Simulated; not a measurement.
# Cl on Ni(111): change of the work function, part 3 of 4

Wanted: Δφ(θ) for Cl/Ni(111), starting from the fcc site.

Plane-wave DFT, PBE, built-in PAW.

So far, work function, upper face (eV): step 2 (the clean slab) 5.07; step 3 (37 atoms, coverage 0.111 ML, cell 3x3) 5.00.

## (4) The covered slab, k-mesh 6×6×1, coverage 0.25 ML

System of this step: Cl/Ni(111). The cell holds 17 atoms: 16 Ni and 1 Cl. Its edges and angles: a = 4.978 Å, b = 4.978 Å, c = 25.894 Å, α = 90.0°, β = 90.0°, γ = 60.0°. Vacuum lies along c.

Another coverage, to see how the dipoles act on each other as their distance changes.

input.yaml

```yaml
crystal:
  lattice:
    - [4.9780317395, 0.0, 0.0]
    - [2.4890158698, 4.3111019473, 0.0]
    - [0.0, 0.0, 25.8942461607]
  atoms:
    - { symbol: Ni, position: [0.0, 0.0, 0.3475675617], spin: 0.7 }
    - { symbol: Ni, position: [0.1666666667, 0.1666666667, 0.4260511342], spin: 0.72 }
    - { symbol: Ni, position: [0.3333333333, 0.3333333333, 0.5042736981], spin: 0.72 }
    - { symbol: Ni, position: [0.0, 0.0, 0.5817109384], spin: 0.7 }
    - { symbol: Ni, position: [0.0, 0.5, 0.3475675617], spin: 0.7 }
    - { symbol: Ni, position: [0.1666666667, 0.6666666667, 0.4260511342], spin: 0.72 }
    - { symbol: Ni, position: [0.3333333333, 0.8333333333, 0.5042736981], spin: 0.72 }
    - { symbol: Ni, position: [0.0, 0.5, 0.5817109384], spin: 0.7 }
    - { symbol: Ni, position: [0.5, 0.0, 0.3475675617], spin: 0.7 }
    - { symbol: Ni, position: [0.6666666667, 0.1666666667, 0.4260511342], spin: 0.72 }
    - { symbol: Ni, position: [0.8333333333, 0.3333333333, 0.5042736981], spin: 0.72 }
    - { symbol: Ni, position: [0.5, 0.0, 0.5817109384], spin: 0.7 }
    - { symbol: Ni, position: [0.5, 0.5, 0.3475675617], spin: 0.7 }
    - { symbol: Ni, position: [0.6666666667, 0.6666666667, 0.4260511342], spin: 0.72 }
    - { symbol: Ni, position: [0.8333333333, 0.8333333333, 0.5042736981], spin: 0.72 }
    - { symbol: Ni, position: [0.5, 0.5, 0.5817109384], spin: 0.7 }
    - { symbol: Cl, position: [0.1666666667, 0.1666666667, 0.6524324383] }
magnetization:
  spin_polarized: true
kpoints:
  mp_grid: { grid: [6, 6, 1] }
hamiltonian:
  xc: pbe
scf:
  occupations: { method: fermi_dirac, width: 0.1 }
  convergence: { dr2_threshold: 1.0e-08 }
efield:
  axis: 3
  dipole_correction: true
  ramp_position: 0.97
  ramp_width: 0.06
relax:
  f_tol: 0.02
  max_steps: 60
  constraints: [{ sites: [0, 1, 4, 5, 8, 9, 12, 13] }]
output:
  dos: { projected: true, e_range: [-8, 4] }
  write_potential: true
  write_density: true
  volumetric_format: npy
  elf: true
```

On the command line:

```sh
$ dft run input.yaml --threads 4 --pin off --max-ram 16384MiB --backend cpu --events-out ev --progress --plain --runs-dir out
```

Numbers of over 12 decimals in the logs are rounded to 6 here.

The program printed:

```text
[...]
Crystal: 17 atoms, lattice volume = 555.711 Å³
Basis set: ecut = 420 eV, 10857 PW (Γ), exchange–correlation on 72×72×360 points (8 copies of the dense FFT grid, shifted against one another)
Bands: 184, of which v1, the nominal top of the filled ones, is band 148 counted from 1 (147 counted from 0)
Symmetry: 6 space group operations
k-points: 7 of 36 (time reversal used)
[...]
Starting moments: Σ|m| = 11.36 μB on 16 of 17 sites
[...]
SCF iter   1: F=—  HF=-94496.585499 eV  |F-HF|=—  |Δ(HF+E_count)|=         —  Δρ=2.75e-2 (↑1.13e-2 ↓2.75e-2)  dr2=1.57e1  dr2_m=9.66e-1  M=11.953 μB ∫|m|=12.568 μB  β_m=1.00  ethr=3.10e-3  p=-0.000 e·Å  D=-3.16e-7 V/Å  ΔV_dip=0.00 eV  dr2_dipole=8.32e-1  V_vac-E_F(+/−)=7.16/7.16 eV  ⟨swp⟩=9.4  Hψ=12836  notcnv=0  defer=188
[...]
SCF iter  17: F=-94512.209938 eV  HF=-94512.209938 eV  |F-HF|=1.95e-9  |Δ(HF+E_count)|=   1.96e-9  Δρ=5.15e-7 (↑1.93e-7 ↓5.15e-7)  dr2=4.51e-9  dr2_m=2.03e-10  M=10.617 μB ∫|m|=12.211 μB  ethr=2.32e-12  p=0.002 e·Å  D=5.30e-4 V/Å  ΔV_dip=-0.01 eV  dr2_dipole=7.25e-10  V_vac-E_F(+/−)=5.06/5.07 eV  ⟨swp⟩=14.4  Hψ=20099  notcnv=0
SCF 1 converged in 17 iterations: F = -94512.209938 eV  dr2 = 4.51e-9
[...]
relax step   1: F+E_penalty+E_count = -94512.20993846 eV  Δ(F+E_penalty+E_count) = +0.000e0 eV  max|allowed force component| = 3.928e-1 eV/Å  Δτ_max = 0.0000 Å  (17 SCF iters, accepted)
[...]
SCF iter  13: F=-94512.235175 eV  HF=-94512.235175 eV  |F-HF|=2.98e-9  |Δ(HF+E_count)|=   5.27e-9  Δρ=3.30e-7 (↑1.14e-7 ↓3.30e-7)  dr2=2.47e-9  dr2_m=1.28e-10  M=10.607 μB ∫|m|=12.201 μB  ethr=1.00e-12  p=0.004 e·Å  D=1.19e-3 V/Å  ΔV_dip=-0.03 eV  dr2_dipole=5.88e-10  V_vac-E_F(+/−)=5.04/5.07 eV  ⟨swp⟩=10.9  Hψ=16026  notcnv=0
SCF 2 converged in 13 iterations: F = -94512.235175 eV  dr2 = 2.47e-9
relax step   2: F+E_penalty+E_count = -94512.23517470 eV  Δ(F+E_penalty+E_count) = -2.524e-2 eV  max|allowed force component| = 2.855e-1 eV/Å  Δτ_max = 0.0224 Å  (13 SCF iters, accepted)
SCF iter   1: F=—  HF=-94512.263797 eV  |F-HF|=—  |Δ(HF+E_count)|=         —  Δρ=2.21e-3 (↑1.51e-3 ↓2.21e-3)  dr2=4.02e-2  dr2_m=7.18e-3  M=10.590 μB ∫|m|=12.177 μB  β_m=1.00  ethr=1.31e-4  p=0.004 e·Å  D=1.19e-3 V/Å  ΔV_dip=-0.03 eV  dr2_dipole=5.18e-3  V_vac-E_F(+/−)=5.03/5.06 eV  ⟨swp⟩=4.1  Hψ=6417  notcnv=0  defer=263
[...]
SCF iter  15: F=-94512.263481 eV  HF=-94512.263481 eV  |F-HF|=1.31e-10  |Δ(HF+E_count)|=   2.72e-9  Δρ=5.02e-7 (↑2.41e-7 ↓5.02e-7)  dr2=2.06e-9  dr2_m=1.39e-10  M=10.568 μB ∫|m|=12.157 μB  ethr=1.77e-12  p=0.012 e·Å  D=3.97e-3 V/Å  ΔV_dip=-0.10 eV  dr2_dipole=9.39e-11  V_vac-E_F(+/−)=4.97/5.08 eV  ⟨swp⟩=11.4  Hψ=17688  notcnv=0
SCF 3 converged in 15 iterations: F = -94512.263481 eV  dr2 = 2.06e-9
relax step   3: F+E_penalty+E_count = -94512.26348084 eV  Δ(F+E_penalty+E_count) = -2.831e-2 eV  max|allowed force component| = 1.999e-2 eV/Å  Δτ_max = 0.0522 Å  (15 SCF iters, accepted)
[...]
SCF converged after 15 iterations
Magnetization: 10.5682 μB (152.7841 up, 142.2159 down)
Absolute magnetization: 12.1695 μB (∫|ρ↑−ρ↓|, with the PAW one-centre terms)
[...]
Per-site moments (μB) at R_I (Å): [(0.698054, 1.026719), (0.712467, 1.018014), (0.723346, 0.999170), (0.673203, 0.942765), (0.698054, 1.026719), (0.715357, 1.020338), (0.723346, 0.999170), (0.673203, 0.942765), (0.698054, 1.026719), (0.715357, 1.020338), (0.723346, 0.999170), (0.673203, 0.942765), (0.704372, 1.026719), (0.715357, 1.020338), (0.603472, 1.005600), (0.735754, 0.999170), (0.053520, 0.942765)]
Free energy (F): -94512.263481 eV
[...]
Internal energy: -94511.346586 eV  (E = F + TS)
E sigma→0 (E₀):  -94511.805033 eV
Entropy (-TS):   -0.916895 eV (-53.935 meV/atom)
Fermi energy:    2.688751 eV
Dipole field:    D = 0.003966 V/Å  (p = 0.012181 e·Å, saw-weighted, corrected)
Work function:   Φ+ = 4.9723 eV   Φ− = 5.0750 eV
[...]
--- Forces (eV/Å), atoms counted from 1 ---
  atom   1  Ni    -0.01025396    -0.00592013     0.15173367
  atom   2  Ni    -0.00000000    -0.00000000    -0.19711616
  atom   3  Ni     0.01731113     0.00999459    -0.00722735
  atom   4  Ni    -0.00778036    -0.00449199     0.00614242
  atom   5  Ni     0.00000000     0.01184025     0.15173367
  atom   6  Ni    -0.05212400     0.03009380    -0.13197295
  atom   7  Ni    -0.00000000    -0.01998917    -0.00722735
  atom   8  Ni     0.00000000     0.00898399     0.00614242
  atom   9  Ni     0.01025396    -0.00592013     0.15173367
  atom  10  Ni    -0.00000000    -0.06018761    -0.13197295
  atom  11  Ni    -0.01731113     0.00999459    -0.00722735
  atom  12  Ni     0.00778036    -0.00449199     0.00614242
  atom  13  Ni     0.00000000    -0.00000000     0.12053370
  atom  14  Ni     0.05212400     0.03009380    -0.13197295
  atom  15  Ni     0.00000000    -0.00000000    -0.00476496
  atom  16  Ni    -0.00000000     0.00000000     0.01907897
  atom  17  Cl    -0.00000000     0.00000000     0.00625317
  max |Σ_I F_I| component: 1.21e-5 eV/Å
--- Band table (eV; the first three rows and the last of 14) ---
  k-point 0 ↑: bands = [... 144 lower, 2.1320, 2.1947, 2.2295, 2.2295, 2.2865, 2.2865, 2.2905, 2.4041, ... 32 higher]
  k-point 1 ↑: bands = [... 144 lower, 2.0912, 2.0936, 2.1140, 2.1252, 2.1574, 2.1713, 2.1831, 2.4385, ... 32 higher]
  k-point 2 ↑: bands = [... 144 lower, 1.9912, 2.0381, 2.0417, 2.0693, 2.0762, 2.0980, 2.1485, 2.1540, ... 32 higher]
  k-point 6 ↓: bands = [... 144 lower, 2.6848, 2.6872, 2.6905, 2.7508, 2.7519, 2.7535, 2.7775, 2.8421, ... 32 higher]
--- Relaxed structure (3 steps of the walk, 3 accepted, 0 SCFs on fresh bases) ---
  F+E_penalty+E_count = -94512.26348084 eV   max|allowed force component| = 1.999e-2 eV/Å
  atoms:
[...]
- { symbol: Ni, position: [0.166667, 0.166667, 0.426051] }
    - { symbol: Ni, position: [0.332585, 0.332585, 0.503712] }
    - { symbol: Ni, position: [-0.00251456, -0.00251456, 0.583089] }
    - { symbol: Ni, position: [0.0, 0.500000, 0.3475675617] }
    - { symbol: Ni, position: [0.166667, 0.666667, 0.426051] }
    - { symbol: Ni, position: [0.332585, 0.834831, 0.503712] }
    - { symbol: Ni, position: [-0.00251456, 0.505029, 0.583089] }
    - { symbol: Ni, position: [0.500000, -1.7959490104491818e-17, 0.3475675617] }
    - { symbol: Ni, position: [0.666667, 0.166667, 0.426051] }
    - { symbol: Ni, position: [0.834831, 0.332585, 0.503712] }
    - { symbol: Ni, position: [0.505029, -0.00251456, 0.583089] }
    - { symbol: Ni, position: [0.5, 0.500000, 0.3475675617] }
    - { symbol: Ni, position: [0.666667, 0.666667, 0.426051] }
    - { symbol: Ni, position: [0.833333, 0.833333, 0.506436] }
    - { symbol: Ni, position: [0.5, 0.500000, 0.578831] }
    - { symbol: Cl, position: [0.166667, 0.166667, 0.651036] }
```

Elapsed: 4.2 min, on 4 threads of Arm Neoverse V1, shared host; peak memory 3 GiB.

Step by step:

```tsv
step	energy less that of the first step (eV)	largest force component (eV/Å)
1	0.0000	0.3928
2	-0.0252	0.2855
3	-0.0535	0.0200
```

The run keeps the 6 symmetry operations that it works with, so distortions that break them were not tested.

The atoms that moved most (Å):

```tsv
atom	dx	dy	dz	length
Ni16	0.000	0.000	-0.075	0.075
Ni15	0.000	0.000	0.056	0.056
Ni4	-0.019	-0.011	0.036	0.042
Ni12	0.019	-0.011	0.036	0.042
Ni8	0.000	0.022	0.036	0.042
Cl17	0.000	0.000	-0.036	0.036
Ni3	-0.006	-0.003	-0.015	0.016
Ni11	0.006	-0.003	-0.015	0.016
```

Final coordinates:

```
Ni Cl
1.0
     4.97803    0.00000    0.00000
     2.48902    4.31110    0.00000
     0.00000    0.00000   25.89425
Ni Cl
16 1
Direct
  0.00000 0.00000 0.34757
  0.16667 0.16667 0.42605
  0.33258 0.33258 0.50371
  0.99749 0.99749 0.58309
  0.00000 0.50000 0.34757
  0.16667 0.66667 0.42605
  0.33258 0.83483 0.50371
  0.99749 0.50503 0.58309
  0.50000 0.00000 0.34757
  0.66667 0.16667 0.42605
  0.83483 0.33258 0.50371
  0.50503 0.99749 0.58309
  0.50000 0.50000 0.34757
  0.66667 0.66667 0.42605
  0.83333 0.83333 0.50644
  0.50000 0.50000 0.57883
  0.16667 0.16667 0.65104
```

This step gave:

```
energy at zero smearing        : -94511.8050 eV
total moment                   : 10.57 μB
work function, upper face      : 4.972 eV
work function, lower face      : 5.075 eV
dipole along the normal        : 0.01218 e·Å
step between the vacuum levels : -0.1027 eV
```

The density of states has structure finer than the step of the table below, so its rows give means over 0.5 eV, whole bins alone (the curve runs from -8 to 1.98 eV). Peaks (eV: height): total -2.71: 54.0, -2.38: 54.0, -1.68: 68.5, -1.62: 70.8, -1.35: 54.8, -0.81: 61.6, -0.69: 78.6; up -2.23: 40.6, -2.08: 33.0, -1.68: 36.4, -1.62: 35.0, -1.29: 37.5, -1.08: 33.8, -0.66: 48.9; down -1.68: 32.1, -1.62: 35.8, -1.53: 39.0, -0.69: 37.9, -0.03: 36.7, 0.09: 38.4, 0.24: 39.0.

Table of density of states by energy, zero at the Fermi level; means over each step; values in states/eV a cell:

```tsv
energy (eV)	total	up	down
-7.5	1.15	0.568	0.584
-7.0	2.40	1.21	1.19
-6.5	2.21	1.14	1.07
-6.0	4.41	2.31	2.10
-5.5	5.15	3.18	1.98
-5.0	10.00	4.99	5.01
-4.5	9.67	6.52	3.15
-4.0	19.8	12.5	7.31
-3.5	24.2	13.5	10.7
-3.0	26.3	14.2	12.1
-2.5	38.2	24.2	14.0
-2.0	38.9	22.7	16.2
-1.5	49.1	22.6	26.5
-1.0	45.2	26.7	18.6
-0.5	41.3	18.8	22.5
0.0	28.3	2.53	25.8
0.5	10.9	2.96	7.96
1.0	5.72	2.42	3.30
1.5	5.79	2.82	2.97
```

Projected DOS per atom over height of the atomic layer and energy from the Fermi level. Layers: Ni4 Ni4 Ni4 Ni4 Cl from below.

Ten even steps from '0' (0.02 states/eV) to '9' (3.61 states/eV), each cell a mean:
```
00000
00000
10000
22220
54440
76671
97680
96680
85570
66660
45540
34430
24421
13311
11102
00119
00004
00003
00001
00000
00000
00000
```
Columns: height of the atomic layer (Å) from 9 to 16.9 (not evenly spaced); rows upwards: energy from the Fermi level (eV) from -7.96 to 1.95.

Projected DOS per atom, spin up over height of the atomic layer and energy from the Fermi level. Layers: Ni4 Ni4 Ni4 Ni4 Cl from below.

Ten even steps from '_' (0.01 states/eV) to '@' (2.07 states/eV), each cell a mean:
```
__________
__________
__________
__________
__________
++++++++..
@@####%%__
##++++**__
##====**__
%%######__
==++++==__
--------__
::==++--..
..----....
..::::__..
__......##
________==
________--
________..
__________
__________
__________
```
Columns: height of the atomic layer (Å) from 9 to 16.9 (not evenly spaced); rows upwards: energy from the Fermi level (eV) from -7.96 to 1.95.

Projected DOS per atom, spin down over height of the atomic layer and energy from the Fermi level. Layers: Ni4 Ni4 Ni4 Ni4 Cl from below.

Ten even steps from '_' (0.01 states/eV) to '@' (2.00 states/eV), each cell a mean:
```
__________
__________
..________
------==__
%%######__
##++++##__
**++++**__
@@****##__
******##__
--====--__
--------__
::====::..
..::::....
..::::....
__....__::
______..@@
________--
________--
________..
__________
__________
__________
```
Columns: height of the atomic layer (Å) from 9 to 16.9 (not evenly spaced); rows upwards: energy from the Fermi level (eV) from -7.96 to 1.95.

Site moment by atom:

```tsv
atom	site moment (μB)
Ni1	0.698
Ni2	0.712
Ni3	0.723
Ni4	0.673
Ni5	0.698
Ni6	0.715
Ni7	0.723
Ni8	0.673
Ni9	0.698
Ni10	0.715
Ni11	0.723
Ni12	0.673
Ni13	0.704
Ni14	0.715
Ni15	0.603
Ni16	0.736
Cl17	0.054
```

Spin density in the ca plane at fractional y = 0.167, with atoms of Ni and Cl within 0.2 Å of it.

Values in units of 1e-1 e/Å³, 7 rows by 16 columns, each cell a mean:
```
 0.2  0.3 -0.1  0.0  0.0  0.5  0.0  0.3  0.0  0.0  0.0  0.0  0.0  0.0  0.0  0.0
 0.0  0.0  1.1  3.5  0.0  0.0 -0.1  0.0  0.0  0.0  0.0  0.0  0.0  0.0  0.0  0.0
-0.1 -0.1  2.5  8.1 -0.1 -0.1 -0.1 -0.1  0.0  0.0  0.0  0.0  0.0  0.0  0.0  0.0
 0.1  0.2  0.0  0.2  0.0  0.3  0.0  0.2  0.0  0.0  0.0  0.0  0.0  0.0  0.0  0.0
 0.1  0.2  0.1  0.3  0.0  0.3  0.0  0.2  0.0  0.1  0.0  0.0  0.0  0.0  0.0  0.0
-0.1 -0.1  2.7  8.9 -0.1 -0.1 -0.1 -0.1  0.1  0.1  0.0  0.0  0.0  0.0  0.0  0.0
 0.0  0.0  0.7  2.4  0.0  0.0 -0.1  0.0  0.1  0.1  0.0  0.0  0.0  0.0  0.0  0.0
```
Columns run along c (16.0 Å, from fractional 0.31 to 0.93 of the cell), rows up along a (5.0 Å). Atoms in or near the plane, at fractional coordinates: Ni at (0.43, 0.17), Ni at (0.43, 0.67), Cl at (0.65, 0.17).

Electrostatic potential energy in the ca plane at fractional y = 0.167, with atoms of Ni and Cl within 0.2 Å of it. With pseudopotentials it is smooth inside the atoms' cores, unlike the true potential.

Ten even steps from '0' (-47 eV) to '9' (8 eV), each cell a mean:
```
97446898889975468874478999999999999999999999
97557898788985568875579999999999999999999999
98888984226888789988889999999999999999999999
99999860003899999999999999999999999999999999
99999850002899999999999999999999999999999999
98888973126888889988889999999999999999999999
98557898778986578875579999999999999999999999
97546898889975468874478999999999999999999999
98668987568886678987688756899999999999999999
99889972004898889998887201489999999999999999
99999850002899999999986100289999999999999999
99889961004898899998887200489999999999999999
98778986457887789987788645799999999999999999
```
Columns run along c (16.0 Å, from fractional 0.31 to 0.93 of the cell; values clipped at the 3rd and 97th percentile), rows up along a (5.0 Å). Atoms in or near the plane, at fractional coordinates: Ni at (0.43, 0.17), Ni at (0.43, 0.67), Cl at (0.65, 0.17).

Valence density in the ca plane at fractional y = 0.167, with atoms of Ni and Cl within 0.2 Å of it. It is the smooth field of the valence electrons, not physical close to the nuclei.

Ten steps, logarithmic in the rise over the least value, from '0' (0 e/Å³) to '9' (42 e/Å³), each cell a mean:
```
01332111111112321113311111000000000000000000
01221111111112321112210000000000000000000000
01111113542111111011110000000000000000000000
00111126984111110001100000000000000000000000
00111127984111100001100000000000000000000000
01111114652111110011110000000000000000000000
01221111211112221112210000000000000000000000
01332111111113321113311111000000000000000000
01221112321112211112211222100000000000000000
00111125763111110001112333210000000000000000
00111127994111100000112312310000000000000000
00111125873111110001112333310000000000000000
01121112331111211111111222100000000000000000
```
Columns run along c (16.0 Å, from fractional 0.31 to 0.93 of the cell), rows up along a (5.0 Å). Atoms in or near the plane, at fractional coordinates: Ni at (0.43, 0.17), Ni at (0.43, 0.67), Cl at (0.65, 0.17).

The relaxation took 3 steps and lowered the energy by 0.054 eV; the largest force on the free atoms ends at 0.020 eV/Å.

By hand: a sheet of dipoles makes a step −p/(ε₀A) in the electron's potential. With e/ε₀ = 180.95 V·Å, p = 0.01218 e·Å and A = 21.46 Å², that is −180.95 × (0.01218) / 21.46 = -0.103 eV, and the two vacuum levels of the run differ by -0.103 eV.

The covered face has 4.97 eV, -0.10 eV against the clean one; the bare back face has moved by -0.01 eV, a measure of how thin the slab is.

## (5) Adsorbate added, k-mesh 6×6×1, coverage 0.5 ML

System of this step: Cl/Ni(111). The cell holds 18 atoms: 16 Ni and 2 Cl. Its edges and angles: a = 4.978 Å, b = 4.978 Å, c = 25.894 Å, α = 90.0°, β = 90.0°, γ = 60.0°. Vacuum lies along c.

Another coverage, to see how the dipoles act on each other as their distance changes.

Changes to input.yaml since step 4:

```diff
@@ -23,2 +23,3 @@
     - { symbol: Cl, position: [0.1666666667, 0.1666666667, 0.6524324383] }
+    - { symbol: Cl, position: [0.6666666667, 0.1666666667, 0.6524324383] }
 magnetization:
```

The program printed:

```text
[...]
Crystal: 18 atoms, lattice volume = 555.711 Å³
Basis set: ecut = 420 eV, 10857 PW (Γ), exchange–correlation on 72×72×360 points (8 copies of the dense FFT grid, shifted against one another)
Bands: 189, of which v1, the nominal top of the filled ones, is band 151 counted from 1 (150 counted from 0)
[...]
- { symbol: Ni, position: [0.500000, 0.5, 0.347568] }
    - { symbol: Ni, position: [0.666667, 0.666667, 0.426051] }
    - { symbol: Ni, position: [0.833511, 0.832977, 0.505414] }
    - { symbol: Ni, position: [0.498775, 0.502450, 0.581042] }
    - { symbol: Cl, position: [0.142663, 0.214674, 0.655609] }
    - { symbol: Cl, position: [0.642663, 0.214674, 0.655609] }
[key lines of the parts left out:]
SCF converged after 12 iterations
Magnetization: 10.4970 μB (156.2485 up, 145.7515 down)
Free energy (F): -95591.294153 eV
Fermi energy:    3.168083 eV
Dipole field:    D = 0.013162 V/Å  (p = 0.040421 e·Å, saw-weighted, corrected)
Work function:   Φ+ = 4.7331 eV   Φ− = 5.0739 eV
```

Wall time 13 min (4 threads); peak memory 3.9 GiB; 51 min of CPU time.

(Continued in part 4 of 4.)

[Logs are printed without paths, hosts, clocks, repeated set-up lines and the standing remarks that a program may print on its own settings, such as how far it seeks lower states.]

[Hosts, paths, dates, database ids (printed as entryN), source tags and the programs' standing remarks are cut or masked in the printed files.]

[Maps of the electrostatic potential energy from the program leave out the sawtooth potential of an applied field or a dipole correction, so their vacuum need not be flat; planar profiles and work functions include it.]

[The density of states shown here was stored with 400 of the rows of the run's finer table, so its peaks can read low, often by over a quarter, or be missed, and its means over a window can be off by a tenth or more.]
